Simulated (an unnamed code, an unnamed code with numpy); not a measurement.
# Carriers in SiGe ([001] superlattice of 6 + 6 atomic layers, cell built by hand), part 3 of 3

How do electrons and holes move in SiGe ([001] superlattice of 6 + 6 atomic layers, cell built by hand)? Find the band edges, their curvature and the transport coefficients against doping.

unnamed code; DFT r2SCAN, scalar-relativistic, plane waves, PAW; PAW set soft_1.

So far, gap on the ground-state mesh (eV): step 2 (a first look on a coarse mesh) 0.745; step 3 (relaxing cell and atoms, k-mesh 6×6×2, smearing width 0.02 eV) 0.444; step 4 (relaxing cell and atoms, k-mesh 8×8×2, smearing width 0.02 eV) 0.451; step 9 (k-mesh 8×8×2, smearing width 0.01 eV, other band count) 0.451.

The structure was built from a prototype and need not be the compound's stable phase.

### 10. Transport from the interpolated bands

Boltzmann transport with one relaxation time: doping only moves the chemical potential, and τ drops out of the Seebeck and Hall coefficients.

This step: DFT r2SCAN, scalar-relativistic, plane waves, PAW; PAW set soft_1 (unnamed code with numpy post-processing).

This step gave:

| Quantity | Value |
| --- | --- |
| hole density-of-states mass at 300 K | 0.641 m_e, all valleys |
| electron density-of-states mass at 300 K | 0.737 m_e, all valleys; rough where light |
| gap used | 0.4512 eV |

Rigid bands, constant relaxation time; rows that the mesh does not resolve are left out. Transport, by row, the first 40 of 46 rows:

```tsv
T (K)	doping (cm^-3, + holes)	mu - E_VBM (eV)	S x (uV/K)	S y (uV/K)	S z (uV/K)	sigma/tau x (1/(Ω m s))	sigma/tau y (1/(Ω m s))	sigma/tau z (1/(Ω m s))	kappa_e/tau x (W/(m K s))	kappa_e/tau y (W/(m K s))	kappa_e/tau z (W/(m K s))	S² sigma/tau x (W/(m K² s))	S² sigma/tau y (W/(m K² s))	S² sigma/tau z (W/(m K² s))	R_H, B along z (cm³/C)	Lorenz number (1e-8 V²/K²)	conductivity mass (m_e)	minority/majority carriers	mean S with tau ~ 1/DOS (uV/K)
300	-1.00e21	0.8944	-26.1	-28.9	-46.2	1.03e20	8.18e19	4.49e19	7.24e14	5.78e14	2.89e14	6.98e10	6.83e10	9.58e10	-0.0022	2.31	0.369	1.20e-17	-17.9
300	-3.00e20	0.7042	-43.2	-43	-207.7	3.91e19	3.08e19	2.81e18	2.86e14	2.22e14	1.92e13	7.31e10	5.69e10	1.21e11	-0.0122	2.42	0.349	6.40e-14	4.6
300	-1.00e20	0.5611	-84.1	-86	-173.4	1.30e19	1.02e19	6.54e16	8.21e13	6.33e13	1.87e12	9.20e10	7.52e10	1.97e9	-0.0539	2.11	0.364	4.80e-11	-72.8
300	-1.00e19	0.4453	-259	-264.7	-191.1	1.19e18	8.75e17	1.32e16	6.58e12	4.97e12	8.42e10	7.96e10	6.13e10	4.82e8	-0.592	1.87	0.407	4.30e-8	-235.2
300	-3.00e18	0.41	-360.5	-366.1	-289.2	3.53e17	2.59e17	4.40e15	1.92e12	1.45e12	2.43e10	4.58e10	3.47e10	3.68e8	-1.98	1.84	0.412	5.60e-7	-335.1
300	-1.00e18	0.3804	-454.5	-460.1	-381.9	1.17e17	8.59e16	1.51e15	6.36e11	4.81e11	8.47e9	2.42e10	1.82e10	2.21e8	-5.96	1.83	0.413	5.20e-6	-428.5
300	-1.00e17	0.3203	-651.8	-657.5	-519.8	1.17e16	8.58e15	1.59e14	6.84e10	5.15e10	5.97e9	4.98e9	3.71e9	42900000	-59.6	2.05	0.413	5.40e-4	-625
300	1.00e17	0.1255	649.5	664.3	620	8.13e15	5.66e15	9.69e15	5.47e10	4.06e10	4.90e10	3.43e9	2.50e9	3.72e9	28.5	2.05	0.36	5.40e-4	593.2
300	1.00e18	0.0653	452.7	467.6	422.1	8.16e16	5.69e16	9.67e16	4.79e11	3.56e11	4.90e11	1.67e10	1.24e10	1.72e10	2.86	1.88	0.359	5.20e-6	395.9
300	3.00e18	0.0355	358.5	373	328.5	2.47e17	1.73e17	2.89e17	1.46e12	1.08e12	1.48e12	3.18e10	2.41e10	3.12e10	0.949	1.89	0.357	5.50e-7	302.2
300	1.00e19	-8.00e-4	256.4	270.1	228.4	8.48e17	6.05e17	9.52e17	5.08e12	3.81e12	5.03e12	5.58e10	4.41e10	4.97e10	0.282	1.93	0.352	4.00e-8	201.6
300	1.00e20	-0.1127	97	105.6	78.2	8.90e18	7.12e18	7.59e18	6.20e13	5.13e13	4.97e13	8.38e10	7.94e10	4.64e10	0.0274	2.3	0.358	5.30e-11	33.1
300	3.00e20	-0.1982	67.7	74.5	44	2.24e19	1.97e19	1.57e19	1.58e14	1.38e14	9.58e13	1.03e11	1.09e11	3.03e10	0.0116	2.26	0.439	6.50e-13	2.6
300	1.00e21	-0.3517	30.4	31.3	17.5	6.02e19	5.62e19	2.19e19	4.09e14	3.87e14	1.73e14	5.58e10	5.50e10	6.70e9	0.00422	2.34	0.611	5.20e-16	38.3
600	-1.00e21	0.886	-56.7	-62.1	-80.3	1.00e20	8.08e19	4.18e19	1.43e15	1.19e15	4.56e14	3.23e11	3.12e11	2.69e11	-0.00241	2.3	0.379	1.50e-9	-24.6
600	-3.00e20	0.6836	-89.5	-90.1	-250.1	3.72e19	2.92e19	4.91e18	5.29e14	4.23e14	5.22e13	2.98e11	2.37e11	3.07e11	-0.0122	2.35	0.356	2.50e-7	-27.3
600	-1.00e20	0.5449	-147.8	-149.3	-424	1.29e19	1.00e19	4.53e17	1.60e14	1.25e14	8.29e12	2.81e11	2.24e11	8.14e10	-0.0481	2.09	0.362	1.10e-5	-110
600	-3.00e19	0.4489	-242.2	-245.5	-503.2	3.79e18	2.92e18	8.53e16	4.35e13	3.34e13	3.41e12	2.22e11	1.76e11	2.16e10	-0.174	1.97	0.373	2.30e-4	-210.1
600	-1.00e19	0.3826	-332.8	-336.5	-490.2	1.26e18	9.62e17	2.76e16	1.57e13	1.21e13	3.12e12	1.39e11	1.09e11	6.63e9	-0.529	2.29	0.377	0.0025	-300.4
600	-3.00e18	0.3184	-413.6	-416.6	-35.4	3.92e17	3.00e17	1.42e16	1.04e13	8.21e12	4.55e12	6.71e10	5.20e10	17800000	-1.66	5.46	0.37	0.028	-376.2
600	-1.00e18	0.2696	-386.2	-384.8	429.2	1.71e17	1.31e17	1.98e16	1.60e13	1.29e13	3.30e12	2.55e10	1.94e10	3.64e9	-3.33	16.7	-	0.18	-327.4
600	-1.00e17	0.2303	-156.8	-145.8	525.1	1.11e17	8.55e16	3.71e16	2.31e13	1.85e13	1.99e12	2.73e9	1.82e9	1.02e10	-3.06	31.1	-	0.83	-80.4
600	1.00e17	0.2204	-64	-50.5	525.2	1.07e17	8.25e16	4.43e16	2.39e13	1.91e13	1.79e12	4.37e8	2.11e8	1.22e10	-2.39	32	-	0.83	5.9
600	1.00e18	0.1812	277.3	294.5	489.2	1.29e17	1.00e17	9.21e16	2.03e13	1.61e13	1.50e12	9.89e9	8.71e9	2.21e10	0.412	19.7	-	0.18	274.1
600	3.00e18	0.1326	407.7	423.5	417	2.65e17	2.09e17	2.30e17	1.22e13	9.77e12	2.37e12	4.41e10	3.74e10	4.01e10	0.792	5.77	0.371	0.028	342.2
600	1.00e19	0.069	352.3	367.2	318.5	8.29e17	6.57e17	7.36e17	1.29e13	1.06e13	6.87e12	1.03e11	8.86e10	7.47e10	0.294	2.28	0.381	0.0025	271.6
600	3.00e19	0.0051	266.8	280.7	229.3	2.46e18	1.98e18	2.11e18	3.14e13	2.63e13	1.99e13	1.75e11	1.56e11	1.11e11	0.101	1.97	0.387	2.50e-4	183.7
600	1.00e20	-0.0785	179.9	191.7	142	7.92e18	6.62e18	6.08e18	1.00e14	8.56e13	6.02e13	2.56e11	2.43e11	1.23e11	0.0317	1.99	0.41	1.50e-5	94.3
600	3.00e20	-0.1771	118.4	126.4	77.3	2.12e19	1.88e19	1.32e19	2.65e14	2.32e14	1.40e14	2.97e11	3.00e11	7.90e10	0.0122	2	0.477	7.30e-7	49.5
600	1.00e21	-0.3539	57.5	58.8	35.7	6.00e19	5.62e19	2.32e19	7.80e14	7.25e14	3.38e14	1.98e11	1.95e11	2.96e10	0.00401	2.2	0.606	7.20e-9	50.8
900	-1.00e21	0.8692	-84.8	-92.6	-111.6	9.80e19	8.02e19	3.87e19	2.07e15	1.77e15	6.16e14	7.05e11	6.88e11	4.81e11	-0.00265	2.28	0.39	1.20e-6	-31.6
900	-3.00e20	0.655	-132.1	-135.4	-260.2	3.52e19	2.78e19	6.67e18	7.26e14	6.01e14	9.54e13	6.14e11	5.10e11	4.52e11	-0.0118	2.27	0.364	6.40e-5	-61.9
900	-1.00e20	0.5099	-200	-202.7	-394.1	1.24e19	9.70e18	1.23e18	2.45e14	1.99e14	2.76e13	4.95e11	3.99e11	1.91e11	-0.0431	2.25	0.363	0.0012	-142.1
900	-3.00e19	0.3927	-284.2	-286.4	-405.2	3.84e18	2.99e18	3.15e17	1.05e14	8.63e13	3.90e13	3.10e11	2.45e11	5.17e10	-0.147	3.58	0.362	0.018	-232.3
900	-1.00e19	0.3106	-301.7	-298.2	-64.2	1.56e18	1.22e18	1.90e17	1.20e14	1.02e14	5.85e13	1.42e11	1.09e11	7.85e8	-0.329	10.5	-	0.14	-254
900	-3.00e18	0.2591	-205.3	-190.6	216.3	9.98e17	7.90e17	2.27e17	1.65e14	1.40e14	4.95e13	4.20e10	2.87e10	1.06e10	-0.378	19.5	-	0.51	-170.3
900	-1.00e18	0.2415	-139.4	-120.3	275.5	9.07e17	7.23e17	2.60e17	1.78e14	1.50e14	4.39e13	1.76e10	1.05e10	1.97e10	-0.331	21.9	-	0.8	-114
900	-1.00e17	0.2335	-104.1	-83.2	295.6	8.80e17	7.04e17	2.80e17	1.83e14	1.54e14	4.12e13	9.54e9	4.88e9	2.44e10	-0.297	22.5	-	0.98	-84.3
900	1.00e17	0.2317	-95.9	-74.7	299.6	8.75e17	7.01e17	2.84e17	1.84e14	1.54e14	4.06e13	8.05e9	3.91e9	2.55e10	-0.288	22.6	-	0.98	-77.5
900	1.00e18	0.2237	-57.9	-35.2	314.8	8.59e17	6.91e17	3.07e17	1.86e14	1.56e14	3.81e13	2.88e9	8.55e8	3.05e10	-0.245	22.8	-	0.8	-46
```

Mean of the diagonal. The Seebeck coefficient by p-type doping:

```tsv
p-type doping (cm^-3)	300 K (μV/K)	600 K (μV/K)	900 K (μV/K)
1.0e17	645	137	43
1.0e18	448	354	73.9
3.0e18	353	416	139
1.0e19	252	346	272
3.0e19	-	259	296
1.0e20	93.6	171	221
3.0e20	62.1	107	145
1.0e21	26.4	50.7	73.8
```

Table of density of states by energy, zero at the valence-band maximum; read off at these points:

energy (eV), density of states (states/eV/cell) and a bar:
```
    -1.50       5.77 ###################
    -1.40       4.22 ##############
    -1.30       3.63 ############
    -1.22       4.48 ###############
    -1.20       4.18 ##############
    -1.10       4.01 #############
    -1.00       3.18 ##########
    -0.90       2.26 #######
    -0.80       1.96 ######
    -0.70       1.70 ######
    -0.60       1.49 #####
    -0.50       1.10 ####
    -0.40       1.04 ###
    -0.30       1.44 #####
    -0.20       0.89 ###
    -0.10       0.31 #
     0.00       0.03 
     0.10       0.00 
     0.20       0.00 
     0.30       0.00 
     0.40       0.00 
     0.50       0.19 #
     0.60       0.29 #
     0.70       0.54 ##
     0.80       1.10 ####
     0.90       1.25 ####
     1.00       1.50 #####
     1.10       2.50 ########
     1.20       2.35 ########
     1.30       3.49 ###########
     1.40       3.67 ############
     1.50       4.36 ##############
     1.60       5.64 ###################
     1.70       6.10 ####################
     1.80       6.89 #######################
     1.90       8.09 ###########################
     1.92       9.12 ##############################
```

The hot, lightly doped rows show conduction by both carriers. Its onset is set by the gap, which a semilocal level does not get right.

Settings: bands on 10×10×4 points, 739 star functions (5 a point), sums on 72×72×15; no shift of the gap.

The thermal density-of-states mass of electrons, 0.74 mₑ, differs from 0.53 mₑ from the curvature and the valley count: higher valleys or non-parabolic bands add states within kT.

### 11. What came out

| Quantity | Value |
| --- | --- |
| gap | 0.451 eV, indirect |
| valence-band maximum | Γ |
| conduction-band minimum | Z |
| electron masses (mₑ) | 0.141, 0.322, 3.31 |
| hole masses along [100], from the top branch down (mₑ) | 0.0713, 0.132, 0.24 |
| hole masses along [001], from the top branch down (mₑ) | 0.246, 0.245, 0.1 |
| Seebeck coefficient at 300 K, n-type 1e19 cm⁻³ (x, y, z) | -259, -265, -191 µV/K |
| Seebeck coefficient at 300 K, p-type 1e19 cm⁻³ (x, y, z) | 256, 270, 228 µV/K |

**Reading.** SiGe ([001] superlattice of 6 + 6 atomic layers, cell built by hand) has an indirect gap of 0.45 eV at this level, from Γ to Z, with conductivity masses of 0.28 mₑ (from the curvature) for electrons and 0.36 mₑ (thermal average) for holes. The thermal electron mass at 300 K is 0.41 mₑ, far from the curvature value, so the band is not a simple parabola over kT or further valleys take part. The conduction valley is strongly anisotropic: its heaviest mass is 23 times its lightest. A second conduction valley lies only 0.237 eV higher and fills at high doping or temperature. At 1e20 cm⁻³ and 300 K the power factor over τ is larger for holes, by a factor of 1.2; equal relaxation times are assumed, which favours heavy bands. At low doping and high temperature, carriers excited across this gap cut the Seebeck coefficient and raise the Lorenz number. Between 1e17 and 1e18 cm⁻³ the Seebeck coefficient of holes falls by 197 µV/K, the (k/e) ln 10 = 198 µV/K a decade of a non-degenerate gas. Semilocal functionals usually give gaps that are too small, and light masses that are too light along with them. Spin–orbit coupling is left out, which can shift and split bands of the heavier elements. Principal masses come from a fit over all directions and scatter against single directions by up to about 15 % where the bands are not parabolic. The PAW files were made for PBE, whichever functional acts on the valence electrons. The cell was built by hand with ideal stacking and relaxed free-standing, without a substrate.

Wall times in the study that this comes from, which may hold more runs than are used here (unnamed code, r2SCAN, SiGe, 12 atoms, cutoff 500 eV), all on 4 threads of Intel Xeon at 2.50GHz (Skylake/Cascade Lake), shared host:

| run | k-mesh | dense mesh | runs | wall time |
| --- | --- | --- | --- | --- |
| SCF | 6×6×1 | – | 1 | 20 s |
| cell relaxation | 6×6×2 | – | 1 | 2.4 min |
| cell relaxation | 8×8×2 | – | 2 | 1.7 to 3.2 min each |
| SCF, dense-mesh levels and bands, from a saved state | 8×8×2 | 10×10×4 | 1 | 1.8 min |
| SCF and states at listed k-points, from a saved state | 8×8×2 | – | 3 | 48 s to 2.5 min each |

Each time is that of one step. Some steps read the files of earlier runs, which need not all be listed here.

[Launcher and loader lines and one remark on files are left out of these logs.]

[Logs are printed without paths, hosts, clocks, repeated set-up lines and the standing remarks that a program may print on its own settings, such as how far it seeks lower states.]

[Hosts, paths, dates, database ids (printed as entryN), source tags and the programs' standing remarks are cut or masked in the printed files.]
